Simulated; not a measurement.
# SiC (P6_3mc): modes against biaxial strain in the (0001) plane, that of a and b

Aim: how do the optical modes of SiC (P6_3mc) shift and split under this strain?

Method: DFT LDA, scalar-relativistic, plane waves, PAW; PAW set soft_1.

## Step 1: The starting structure

The structure is hexagonal, space group P6_3mc (No. 186). Conventional cell: a = 3.076 Å, b = 3.076 Å, c = 10.071 Å, α = 90.00°, β = 90.00°, γ = 120.00°. C has 4 Si at 1.88 to 1.89 Å nearest. Nearest to Si lie 4 C at 1.88 to 1.89 Å. Nearest to Si lie 4 C at 1.88 to 1.89 Å. Farther neighbours are not listed.

## Step 2: Bringing the structure to rest

Harmonic phonons are second derivatives at a point where the forces vanish, and they are wanted at zero stress, so atoms and cell are relaxed first.

Input file input.yaml:

```yaml
crystal:
  lattice:
    - [3.0756941497, 0.0, 0.0]
    - [-1.5378470748, 2.6636292679, 0.0]
    - [0.0, 0.0, 10.07064648]
  atoms:
    - { symbol: C, position: [0.66666667, 0.33333333, 0.74980259] }
    - { symbol: C, position: [0.33333333, 0.66666667, 0.24980259] }
    - { symbol: C, position: [0.0, 0.0, 0.50046005] }
    - { symbol: C, position: [0.0, 0.0, 0.00046005] }
    - { symbol: Si, position: [0.66666667, 0.33333333, 0.93784198] }
    - { symbol: Si, position: [0.33333333, 0.66666667, 0.43784198] }
    - { symbol: Si, position: [0.0, 0.0, 0.68789438] }
    - { symbol: Si, position: [0.0, 0.0, 0.18789438] }
kpoints:
  mp_grid: { grid: [9, 9, 4] }
hamiltonian:
  xc: lda
  pseudopotentials: { kind: paw, paw: { folder: soft_1 }, xc_functional: pbe }
scf:
  occupations: { method: gaussian, width: 0.02 }
output:
  forces: true
  stress: true
  eigenvalues: true
relax:
  adjacent_minimum: "off"
  f_tol: 0.005
  max_steps: 80
  cell: { stress_tol: 0.05 }
```

Launch:

```
$ dft run input.yaml --threads 8 --pin off --max-ram 16384MiB --backend cpu --events-out ev --progress --plain --runs-dir out
```

Numbers of over 12 decimals in the logs are rounded to 6 here.

The log of the run:

```text
Engine: dft, aarch64-unknown-linux-gnu
Pseudopotentials: kind: paw
Pseudopotential: C, paw, valence charge 4, recommended cutoff 420 eV (normal), soft_1/C.paw
Pseudopotential: Si, paw, valence charge 4, recommended cutoff 420 eV (normal), soft_1/Si.paw
Functional definition: SPW92
  exchange = slater_x
  correlation = pw_c
Crystal: 8 atoms, lattice volume = 82.504 Å³
Basis set: ecut = 420 eV, 1605 PW (Γ)
Bands: 24, of which v1, the nominal top of the filled ones, is band 16 counted from 1 (15 counted from 0)
Symmetry: 12 space group operations
Space group: P63mc (ITA 186), of the structure as read, at distance tolerance 4.4e-5 Å
k-points: 36 of 324 (time reversal used)
Non-local potential: C, projectors of the file, l = 0: 2, l = 1: 2, l = 2: 1
Non-local potential: Si, projectors of the file, l = 0: 2, l = 1: 2, l = 2: 1
PAW form: soft (Blöchl's): semilocal exchange-correlation on the pseudo side does not see the compensation charge
PAW frozen core: C, regenerated for the run's functional, and the local potential with it (the file was generated under x = pbe(κ = 0.804, μ = 0.219515), c = pbe(β = 0.066725))
PAW frozen core: Si, regenerated for the run's functional, and the local potential with it (the file was generated under x = pbe(κ = 0.804, μ = 0.219515), c = pbe(β = 0.066725))
PAW one-centre angular grid: C, 110 points (default); XC on 64 Gauss nodes
PAW one-centre angular grid: Si, 110 points (default); XC on 64 Gauss nodes
Initial density: superposition of atomic densities (chi_scale 0.1, normalization cell, long waves kept (reshape's long-wave potential 0.00 eV rms))
Initial wavefunctions: pseudopotential atomic-orbital guess
Functional: x = slater, c = lda
SCF iter   1: F=—  HF=-3415.000507 eV  |F-HF|=—  |Δ(HF+E_count)|=         —  Δρ=1.38e-1  dr2=1.91e1  ethr=3.10e-3  ⟨swp⟩=6.5  Hψ=4900  notcnv=0
preconditioner: auto → none  [insulator: Δε(μ)=4.153 eV  Ē_g=12.756 eV  σ=0.020 eV  W_gap=1.00  n_scr=6 (ndim 8)  ℏωp=23.1 eV  f_vac=0.000  D(μ)=0.00/eV (n_scr^D=0)  ε∞_Penn≈4.3]
SCF iter   2: F=—  HF=-3408.975567 eV  |F-HF|=—  |Δ(HF+E_count)|=    6.02e0  Δρ=3.32e-2  dr2=6.24e-1  ethr=3.10e-3  ⟨swp⟩=4.2  Hψ=2271  notcnv=0  defer=108
SCF iter   3: F=—  HF=-3408.823748 eV  |F-HF|=—  |Δ(HF+E_count)|=   1.52e-1  Δρ=1.17e-2  dr2=5.78e-2  ethr=1.95e-3  ⟨swp⟩=2.7  Hψ=1442  notcnv=0  defer=107
SCF iter   4: F=—  HF=-3408.814267 eV  |F-HF|=—  |Δ(HF+E_count)|=   9.48e-3  Δρ=1.13e-3  dr2=3.14e-3  ethr=1.81e-4  ⟨swp⟩=3.0  Hψ=1428  notcnv=0  defer=107
SCF iter   5: F=—  HF=-3408.813480 eV  |F-HF|=—  |Δ(HF+E_count)|=   7.87e-4  Δρ=3.47e-4  dr2=1.44e-4  ethr=9.82e-6  ⟨swp⟩=2.1  Hψ=1338  notcnv=0  defer=107
SCF iter   6: F=—  HF=-3408.813463 eV  |F-HF|=—  |Δ(HF+E_count)|=   1.69e-5  Δρ=8.55e-5  dr2=5.15e-6  ethr=4.50e-7  ⟨swp⟩=2.0  Hψ=1179  notcnv=0  defer=107
SCF iter   7: F=—  HF=-3408.813462 eV  |F-HF|=—  |Δ(HF+E_count)|=   1.42e-6  Δρ=1.99e-5  dr2=1.79e-7  ethr=1.61e-8  ⟨swp⟩=2.3  Hψ=1308  notcnv=0  defer=107
SCF iter   8: F=-3408.813462 eV  HF=-3408.813462 eV  |F-HF|=2.09e-10  |Δ(HF+E_count)|=   1.25e-8  Δρ=2.76e-6  dr2=3.34e-9  ethr=3.13e-10  ⟨swp⟩=13.4  Hψ=5185  notcnv=0
SCF 1 converged in 8 iterations: F = -3408.813462 eV  dr2 = 3.34e-9
  greatest PAW one-centre occupation: 0.640 electrons in one spin orbital (limit 2), on the C atom at site 1 (counted from 0), in its partial waves of l = 0
relax step   1: F+E_penalty+E_count = -3408.81346203 eV  Δ(F+E_penalty+E_count) = +0.000e0 eV  max|allowed force component| = 3.898e-3 eV/Å  Δτ_max = 0.0000 Å  P = -3.798 GPa  Ω = 82.504 Å³  (8 SCF iters, dr2 threshold 1.00e-7 eV, accepted)
Crystal: 8 atoms, lattice volume = 81.753 Å³
Basis set: ecut = 420 eV, 1593 PW (Γ)
Initial density: handed on by an earlier stage of this run
Initial wavefunctions: those handed on with the density
iter 1 solved again at ethr=1.96e-5 eV; its pass at ethr=3.10e-3 eV (dr2=6.28e-3 eV) is discarded
SCF iter   1: F=—  HF=-3408.829372 eV  |F-HF|=—  |Δ(HF+E_count)|=         —  Δρ=2.32e-3  dr2=5.47e-3  ethr=1.96e-5  ⟨swp⟩=2.4  Hψ=4714  notcnv=0
preconditioner: auto → none  [insulator: Δε(μ)=2.322 eV  Ē_g=11.936 eV  σ=0.020 eV  W_gap=1.00  n_scr=6 (ndim 8)  ℏωp=23.2 eV  f_vac=0.000  D(μ)=0.00/eV (n_scr^D=0)  ε∞_Penn≈4.8]
SCF iter   2: F=—  HF=-3408.827555 eV  |F-HF|=—  |Δ(HF+E_count)|=   1.82e-3  Δρ=3.68e-4  dr2=1.26e-4  ethr=1.71e-5  ⟨swp⟩=2.4  Hψ=1604  notcnv=0
SCF iter   3: F=—  HF=-3408.827511 eV  |F-HF|=—  |Δ(HF+E_count)|=   4.42e-5  Δρ=1.15e-4  dr2=8.07e-6  ethr=3.93e-7  ⟨swp⟩=2.7  Hψ=1460  notcnv=0
iter 4 did not close the SCF: its close was put off for the readings that it lacked (scf_convergence_deferred on its scf_iter line)
SCF iter   4: F=-3408.827507 eV  HF=-3408.827507 eV  |F-HF|=2.49e-7  |Δ(HF+E_count)|=   3.80e-6  Δρ=1.49e-5  dr2=3.19e-7  ethr=2.52e-8  ⟨swp⟩=2.1  Hψ=1448  notcnv=0
iter 5 did not close the SCF: its close was put off for the readings that it lacked (scf_convergence_deferred on its scf_iter line)
SCF iter   5: F=-3408.827507 eV  HF=-3408.827507 eV  |F-HF|=5.45e-8  |Δ(HF+E_count)|=   6.53e-8  Δρ=5.34e-6  dr2=6.53e-8  ethr=9.97e-10  ⟨swp⟩=2.1  Hψ=1238  notcnv=0
SCF iter   6: F=-3408.827507 eV  HF=-3408.827507 eV  |F-HF|=6.42e-10  |Δ(HF+E_count)|=   1.67e-8  Δρ=1.55e-6  dr2=1.42e-9  ethr=2.04e-10  ⟨swp⟩=2.4  Hψ=2710  notcnv=0
SCF 2 converged in 6 iterations: F = -3408.827507 eV  dr2 = 1.42e-9
  greatest PAW one-centre occupation: 0.641 electrons in one spin orbital (limit 2), on the C atom at site 1 (counted from 0), in its partial waves of l = 0
relax step   2: F+E_penalty+E_count = -3408.82750678 eV  Δ(F+E_penalty+E_count) = -1.404e-2 eV  max|allowed force component| = 7.361e-4 eV/Å  Δτ_max = 0.0001 Å  P = -1.770 GPa  Ω = 81.753 Å³  energy of the carried Pulay correction = +9.509e-4 eV  (6 SCF iters, dr2 threshold 8.00e-7 eV, accepted)
Crystal: 8 atoms, lattice volume = 81.107 Å³
Basis set: ecut = 420 eV, 1569 PW (Γ)
iter 1 solved again at ethr=1.48e-5 eV; its pass at ethr=3.10e-3 eV (dr2=4.73e-3 eV) is discarded
SCF iter   1: F=—  HF=-3408.833239 eV  |F-HF|=—  |Δ(HF+E_count)|=         —  Δρ=2.03e-3  dr2=4.12e-3  ethr=1.48e-5  ⟨swp⟩=2.5  Hψ=4696  notcnv=0
preconditioner: auto → none  [insulator: Δε(μ)=2.322 eV  Ē_g=11.992 eV  σ=0.020 eV  W_gap=1.00  n_scr=6 (ndim 8)  ℏωp=23.3 eV  f_vac=0.000  D(μ)=0.00/eV (n_scr^D=0)  ε∞_Penn≈4.8]
SCF iter   2: F=—  HF=-3408.831865 eV  |F-HF|=—  |Δ(HF+E_count)|=   1.37e-3  Δρ=3.22e-4  dr2=9.59e-5  ethr=1.29e-5  ⟨swp⟩=2.2  Hψ=1536  notcnv=0
SCF iter   3: F=—  HF=-3408.831832 eV  |F-HF|=—  |Δ(HF+E_count)|=   3.31e-5  Δρ=1.00e-4  dr2=6.01e-6  ethr=3.00e-7  ⟨swp⟩=2.7  Hψ=1443  notcnv=0
iter 4 did not close the SCF: its close was put off for the readings that it lacked (scf_convergence_deferred on its scf_iter line)
SCF iter   4: F=-3408.831829 eV  HF=-3408.831829 eV  |F-HF|=1.97e-7  |Δ(HF+E_count)|=   2.88e-6  Δρ=1.31e-5  dr2=2.50e-7  ethr=1.88e-8  ⟨swp⟩=2.1  Hψ=1449  notcnv=0
iter 5 did not close the SCF: its close was put off for the readings that it lacked (scf_convergence_deferred on its scf_iter line)
SCF iter   5: F=-3408.831829 eV  HF=-3408.831829 eV  |F-HF|=4.14e-8  |Δ(HF+E_count)|=   5.24e-8  Δρ=4.67e-6  dr2=4.96e-8  ethr=7.82e-10  ⟨swp⟩=2.1  Hψ=1246  notcnv=0
SCF iter   6: F=-3408.831829 eV  HF=-3408.831829 eV  |F-HF|=4.77e-10  |Δ(HF+E_count)|=   1.28e-8  Δρ=1.35e-6  dr2=1.06e-9  ethr=1.55e-10  ⟨swp⟩=2.4  Hψ=2770  notcnv=0
SCF 3 converged in 6 iterations: F = -3408.831829 eV  dr2 = 1.06e-9
  greatest PAW one-centre occupation: 0.642 electrons in one spin orbital (limit 2), on the C atom at site 1 (counted from 0), in its partial waves of l = 0
relax step   3: F+E_penalty+E_count = -3408.83182895 eV  Δ(F+E_penalty+E_count) = -4.322e-3 eV  max|allowed force component| = 1.248e-3 eV/Å  Δτ_max = 0.0001 Å  P = +0.044 GPa  Ω = 81.107 Å³  energy of the carried Pulay correction = +1.774e-3 eV  (6 SCF iters, dr2 threshold 8.00e-7 eV, accepted)
[...]
relax step   4: F+E_penalty+E_count = -3408.83181188 eV  Δ(F+E_penalty+E_count) = +1.707e-5 eV  max|allowed force component| = 3.634e-4 eV/Å  Δτ_max = 0.0001 Å  P = -0.000 GPa  Ω = 81.123 Å³  energy of the carried Pulay correction = +1.755e-3 eV  (6 SCF iters, dr2 threshold 8.44e-9 eV, accepted)
Initial wavefunctions: pseudopotential atomic-orbital guess (no wavefunctions were taken with the density)
iter 1 solved again at ethr=5.98e-8 eV; its pass at ethr=3.10e-3 eV (dr2=1.91e-5 eV) is discarded
SCF iter   1: F=—  HF=-3408.830103 eV  |F-HF|=—  |Δ(HF+E_count)|=         —  Δρ=5.32e-5  dr2=2.88e-7  ethr=5.98e-8  ⟨swp⟩=4.2  Hψ=8185  notcnv=0
preconditioner: auto → none  [insulator: Δε(μ)=2.297 eV  Ē_g=11.979 eV  σ=0.020 eV  W_gap=1.00  n_scr=6 (ndim 8)  ℏωp=23.3 eV  f_vac=0.000  D(μ)=0.00/eV (n_scr^D=0)  ε∞_Penn≈4.8]
SCF iter   2: F=—  HF=-3408.830101 eV  |F-HF|=—  |Δ(HF+E_count)|=   1.50e-6  Δρ=2.62e-5  dr2=6.09e-8  ethr=9.00e-10  ⟨swp⟩=2.3  Hψ=1369  notcnv=0
SCF iter   3: F=—  HF=-3408.830101 eV  |F-HF|=—  |Δ(HF+E_count)|=   8.65e-8  Δρ=2.79e-6  dr2=1.54e-9  ethr=1.90e-10  ⟨swp⟩=1.3  Hψ=999  notcnv=0
iter 4 did not close the SCF: its close was put off for the readings that it lacked (scf_convergence_deferred on its scf_iter line)
SCF iter   4: F=-3408.830101 eV  HF=-3408.830101 eV  |F-HF|=1.05e-11  |Δ(HF+E_count)|=  7.20e-10  Δρ=2.83e-7  dr2=2.78e-11  ethr=4.81e-12  ⟨swp⟩=2.0  Hψ=1406  notcnv=0
iter 5 did not close the SCF: its close was put off for the readings that it lacked (scf_convergence_deferred on its scf_iter line)
SCF iter   5: F=-3408.830101 eV  HF=-3408.830101 eV  |F-HF|=3.64e-12  |Δ(HF+E_count)|=  1.82e-12  Δρ=5.98e-8  dr2=5.29e-12  ethr=1.00e-12  ⟨swp⟩=1.0  Hψ=864  notcnv=0
iter 6 did not close the SCF: its close was put off for the readings that it lacked (scf_convergence_deferred on its scf_iter line)
SCF iter   6: F=-3408.830101 eV  HF=-3408.830101 eV  |F-HF|=9.09e-13  |Δ(HF+E_count)|=    0.00e0  Δρ=1.50e-8  dr2=4.43e-13  ethr=1.00e-12  ⟨swp⟩=1.0  Hψ=864  notcnv=0
iter 7 did not close the SCF: its close was put off for the readings that it lacked (scf_convergence_deferred on its scf_iter line)
SCF iter   7: F=-3408.830101 eV  HF=-3408.830101 eV  |F-HF|=0.00e0  |Δ(HF+E_count)|=  1.82e-12  Δρ=4.76e-9  dr2=1.51e-14  ethr=1.00e-12  ⟨swp⟩=1.0  Hψ=864  notcnv=0
SCF iter   8: F=-3408.830101 eV  HF=-3408.830101 eV  |F-HF|=0.00e0  |Δ(HF+E_count)|=  9.09e-13  Δρ=2.50e-9  dr2=6.78e-15  ethr=1.00e-12  ⟨swp⟩=2.0  Hψ=2175  notcnv=0
SCF 5 converged in 8 iterations: F = -3408.830101 eV  dr2 = 6.78e-15
relax step   5: F+E_penalty+E_count = -3408.83010118 eV  Δ(F+E_penalty+E_count) = +1.711e-3 eV  max|allowed force component| = 3.750e-4 eV/Å  Δτ_max = 0.0000 Å  P = -0.035 GPa  Ω = 81.123 Å³  stress off target by 4.16e-2 GPa  SCF on the basis re-selected at this cell (its energy is not comparable with the rows above)  (8 SCF iters)
basis re-selected at this cell: Δ(F+E_penalty+E_count) = +1.711e-3 eV, ΔP = -0.034 GPa vs the last step (what re-selecting the basis moved, of the pressure what is left beyond the Pulay correction that the steps carried, after the strain that the cell walked since its last selection, with what the two solves' SCF thresholds leave and, on support functions, any second-order correction that the steps lacked; it is no m [...]
SCF converged after 8 iterations
Free energy (F): -3408.830101 eV
Harris-Foulkes:  -3408.830101 eV  (|F-HF|=0.00e0)
Internal energy: -3408.830101 eV  (E = F + TS)
E sigma→0 (E₀):  -3408.830101 eV
Fermi energy:    10.715026 eV
--- Per-component energies (eV) ---
  E_band       = 114.540648
  E_kinetic    = 537.343782
  E_local      = -384.982219  (includes V_loc(G=0)·N_el)
  E_nonlocal   = 189.537355
  E_hartree    = 126.162467
  E_xc         = -420.918304
  E_vxc        = -436.602205  (∫ρ·V_xc dr)
  E_paw        = -2310.611639  (= ΣΔE_a)
  E_vpaw       = -43.081189  (= ΣTr[D̂ρ^β])
  E_aug_tail   = 0.000190  (compensation charges beyond the density's cutoff)
  E_ewald      = -1145.950387
  E_core_change = 0.588653  (= ΣΔE_core)
  E_smearing   = -0.000000  (= −TS)
  E_closure    = 0.000000  (closes the sum)
  Σ components = -3408.830101   (vs F -3408.830101, Δ=0.00e0)
--- Forces (eV/Å), atoms counted from 1 ---
  atom   1  C      0.00000000     0.00000000     0.00005574
  atom   2  C     -0.00000000    -0.00000000     0.00005574
  atom   3  C      0.00000000     0.00000000     0.00026561
  atom   4  C     -0.00000000    -0.00000000     0.00026561
  atom   5  Si     0.00000000     0.00000000    -0.00037851
  atom   6  Si    -0.00000000    -0.00000000    -0.00037851
  atom   7  Si    -0.00000000    -0.00000000     0.00004301
  atom   8  Si     0.00000000     0.00000000     0.00004301
  max |Σ_I F_I| component: 2.83e-5 eV/Å
--- Stress (GPa, compression-positive) ---
       -0.041552       0.000000       0.000000
        0.000000      -0.041552      -0.000000
       -0.000000      -0.000000      -0.020694
  P = ⅓ Tr σ = -0.0346 GPa (-0.346 kbar)
--- Band table (eV; the first three rows and the last of 36) ---
  k-point 0: bands = [... 12 lower, 8.9778, 9.5147, 9.5666, 9.5666, 14.7759, 15.3459, 15.9855, 16.0954, ... 4 higher]
  k-point 1: bands = [... 12 lower, 9.1495, 9.1495, 9.5106, 9.5106, 14.8288, 15.1993, 16.1722, 16.3510, ... 4 higher]
  k-point 2: bands = [... 12 lower, 9.3584, 9.3584, 9.3584, 9.3584, 14.9805, 14.9805, 16.4636, 16.4636, ... 4 higher]
  k-point 35: bands = [... 12 lower, 6.7843, 6.7843, 7.0798, 7.0798, 12.7274, 12.7274, 16.2398, 16.2398, ... 4 higher]
--- Relaxed structure (4 steps of the walk, 4 accepted, 1 SCFs on fresh bases) ---
  F+E_penalty+E_count = -3408.83010118 eV   max|allowed force component| = 3.750e-4 eV/Å   (the final SCF, on the basis selected at the relaxed cell)
  cell:  # Å, volume = 81.1228 Å³
    - [3.058696, -2.8707947138440118e-11, -1.7311711202360552e-18]
    - [-1.529348, 2.648909, 9.6528519135748e-19]
    - [-5.668317947026606e-18, 3.7694425145359515e-19, 10.012429]
  atoms:
    - { symbol: C, position: [0.666667, 0.333333, 0.749806] }
    - { symbol: C, position: [0.333333, 0.666667, 0.249806] }
    - { symbol: C, position: [0, 0, 0.500446] }
    - { symbol: C, position: [0, 0, 0.000445853] }
    - { symbol: Si, position: [0.666667, 0.333333, 0.937845] }
    - { symbol: Si, position: [0.333333, 0.666667, 0.437845] }
    - { symbol: Si, position: [0, 0, 0.687903] }
    - { symbol: Si, position: [0, 0, 0.187903] }
```

Elapsed: 9.7 s, on 8 threads of Arm Neoverse N1, shared host; peak memory 0.42 GiB; 69 s of CPU time.

The steps of the relaxation:

```tsv
step	energy less that of the first step (eV)	largest force component (eV/Å)	pressure (GPa)	volume (Å³)
1	0.0000	0.0039	-3.80	82.50
2	-0.0140	0.0007	-1.77	81.75
3	-0.0184	0.0012	0.04	81.11
4	-0.0183	0.0004	0.00	81.12
5*	-0.0166	0.0004	-0.03	81.12
```

Relaxation steps marked * repeat the geometry before them on a plane-wave basis chosen anew for their cell, so energy and pressure can jump there.

Forces are held to the 12 operations that the run works with; a distortion that breaks them can't arise in this run.

```tsv
conventional cell, symmetrised	before	after	change
a (Å)	3.076	3.059	-0.6 %
b (Å)	3.076	3.059	-0.6 %
c (Å)	10.071	10.012	-0.6 %
volume (Å³/atom)	10.31	10.14	-1.7 %
```

Numbers from this step:

```yaml
pressure: -0.03460 GPa
gap_on_the_k_mesh: 2.297 eV
volume_per_atom: 10.14 Å³
```

In this step the volume went from 10.31 to 10.14 Å³/atom.

(Part 1 of 4 ends here.)

[Logs are printed without paths, hosts, clocks, repeated set-up lines and the standing remarks that a program may print on its own settings, such as how far it seeks lower states.]

[Hosts, paths, dates, database ids (printed as entryN), source tags and the programs' standing remarks are cut or masked in the printed files.]
